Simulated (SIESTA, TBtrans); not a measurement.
# LDA against a PBE, DZP reference: layers and gaps between bulk metals

How far does the conductance move between the reference level (PBE, DZP, the Hamiltonian of a periodic cell) and LDA, and what does the change save or cost?

How it was computed: SIESTA 5.4.2 with TranSIESTA and TBtrans: numerical atomic orbitals, PseudoDojo norm-conserving files converted to PSML, energy shift 0.01 Ry unless named, half-infinite leads by self-energies, 300 K. The conductance is the thermal mean of T(E) in units of G0 = 2e²/h for one cell. Reference: PBE, DZP, the Hamiltonian of a periodic cell. Compared level: LDA with its own pseudopotential files, DZP, also from a periodic cell. Both levels of a row ran on one geometry, relaxed or as built as listed.

Results:

| row | junction | relaxed | channels of the lead, reference | G (G0), reference | G (G0), LDA | ratio | r.m.s. difference of T(E), ±0.6 eV | core-min, reference | core-min, LDA |
| --- | --- | --- | --- | --- | --- | --- | --- | --- | --- |
| 1 | 3 atomic layers of Ge(001) between NiSi2(001) leads | yes | 0.98 | 0.379 | 0.399 | 1.05 | 0.025 | 76 | 66 |
| 2 | 7 atomic layers of Ge(001) between CoSi2(001) leads | yes | 1.54 | 0.185 | 0.195 | 1.05 | 0.012 | 83 | 83 |
| 3 | 7 atomic layers of GaAs(001), As-terminated, between Ag(100) leads | yes | 1.84 | 0.156 | 0.173 | 1.11 | 0.031 | 33 | 34 |
| 4 | 7 atomic layers of Si(001) between CoSi2(001) leads | yes | 1.54 | 0.109 | 0.116 | 1.06 | 0.0066 | 84 | 75 |
| 5 | 7 atomic layers of AlAs(001), As-terminated, between Au(100) leads | yes | 1.92 | 0.0876 | 0.108 | 1.23 | 0.016 | 37 | 35 |
| 6 | 11 atomic layers of InAs(001), As-terminated, between W(100) leads | yes | 2.57 | 0.0874 | 0.0856 | 0.979 | 0.013 | 44 | 44 |
| 7 | 11 atomic layers of GaP(001), P-terminated, between Al(100) leads | yes | 3.17 | 0.0159 | 0.0206 | 1.29 | 0.0091 | 22 | 23 |
| 8 | 11 atomic layers of AlP(001), P-terminated, between Al(100) leads | yes | 3.17 | 0.00910 | 0.0113 | 1.25 | 0.0083 | 19 | 20 |
| 9 | 11 atomic layers of ZnSe(001), Se-terminated, between Al(100) leads | yes | 3.17 | 0.00310 | 0.00547 | 1.76 | 0.0050 | 46 | 51 |
| 10 | 4 layers of LiF(001) between Ag(100) leads | yes | 0.90 | 4.61e−6 | 6.15e−6 | 1.33 | 1.5e−6 | 14 | 13 |

**Answer.** 4 of the 10 junctions come within 10 % of PBE with DZP, and 10 within a factor of 2. The geometric mean of the ratios, exp of the mean of their logarithms, is exp(0.179) = 1.20, so LDA leans high here: 9 of 10 ratios lie on that side of 1; without the row that departs most the mean is 1.15. The largest departure in the logarithm is row 9 (11 atomic layers of ZnSe(001), Se-terminated, between Al(100) leads), a ratio of 1.76. The cost is 0.87 to 1.1 times that of the reference, 1.0 at the median.

Caveats: DZP is a reference here, not the truth: the basis is incomplete, most of all across vacuum, semilocal functionals misplace levels, and spin-orbit coupling is left out. No row is spin-polarised. Films keep the lead's in-plane lattice, and transverse meshes can differ between rows. Times come from shared hosts. Of the 1065 sessions of this class, the number left out whole is 284, for an early edition of the runs, faulty files, no convergence, a gapped lead or one at a band edge, G over 15 % from T(E_F), a Fermi level near vacuum, forces over 9 eV/Å or a relaxation far from its end, over 0.1 electron out of balance, couplings past the next layer or a poor join to the electrodes, a rerun that disagreed, or no guest. 242 sessions, partly the same, have records that are kept apart from joined tables.

Measured cost of this study's runs, whether or not they are used above (basis DZP), on shared hosts:

| program | run | level | atoms | k-mesh | transverse mesh | hardware | runs | wall time |
| --- | --- | --- | --- | --- | --- | --- | --- | --- |
| SIESTA | relaxation | PBE | 20 to 45 | 4×4×1 to 6×6×2 | – | 4 MPI ranks of Arm Neoverse V1 | 6 | 3.7 to 29 min each |
| SIESTA | SCF | PBE | 4 to 45 | 6×6×2 to 10×10×2 | 12×12 to 18×18 | 4 MPI ranks of Arm Neoverse V1 | 12 | 15 s to 14 min each |
| TBtrans | transmission | PBE | 20 to 45 | 6×6×2 to 10×10×2 | 12×12 to 18×18 | 4 MPI ranks of Arm Neoverse V1 | 6 | 68 s to 6.5 min each |
| SIESTA | SCF | LDA | 4 to 45 | 6×6×2 to 10×10×2 | 12×12 to 18×18 | 4 MPI ranks of Arm Neoverse V1 | 12 | 15 s to 14 min each |
| TBtrans | transmission | LDA | 20 to 45 | 6×6×2 to 10×10×2 | 12×12 to 18×18 | 4 MPI ranks of Arm Neoverse V1 | 6 | 68 s to 6.3 min each |
| SIESTA | relaxation | PBE | 33 to 45 | 4×4×1 to 5×5×1 | – | 4 MPI ranks of Arm Neoverse V2 | 4 | 5.5 to 20 min each |
| SIESTA | SCF | PBE | 8 to 45 | 6×6×2 to 8×8×2 | 12×12 to 14×14 | 4 MPI ranks of Arm Neoverse V2 | 8 | 14 s to 14 min each |
| TBtrans | transmission | PBE | 33 to 45 | 6×6×2 to 8×8×2 | 12×12 to 14×14 | 4 MPI ranks of Arm Neoverse V2 | 4 | 82 s to 6.1 min each |
| SIESTA | SCF | LDA | 8 to 45 | 6×6×2 to 8×8×2 | 12×12 to 14×14 | 4 MPI ranks of Arm Neoverse V2 | 8 | 17 s to 12 min each |
| TBtrans | transmission | LDA | 33 to 45 | 6×6×2 to 8×8×2 | 12×12 to 14×14 | 4 MPI ranks of Arm Neoverse V2 | 4 | 84 s to 5.9 min each |

Each time is that of one step. Some steps read the files of earlier runs, which need not all be listed here.
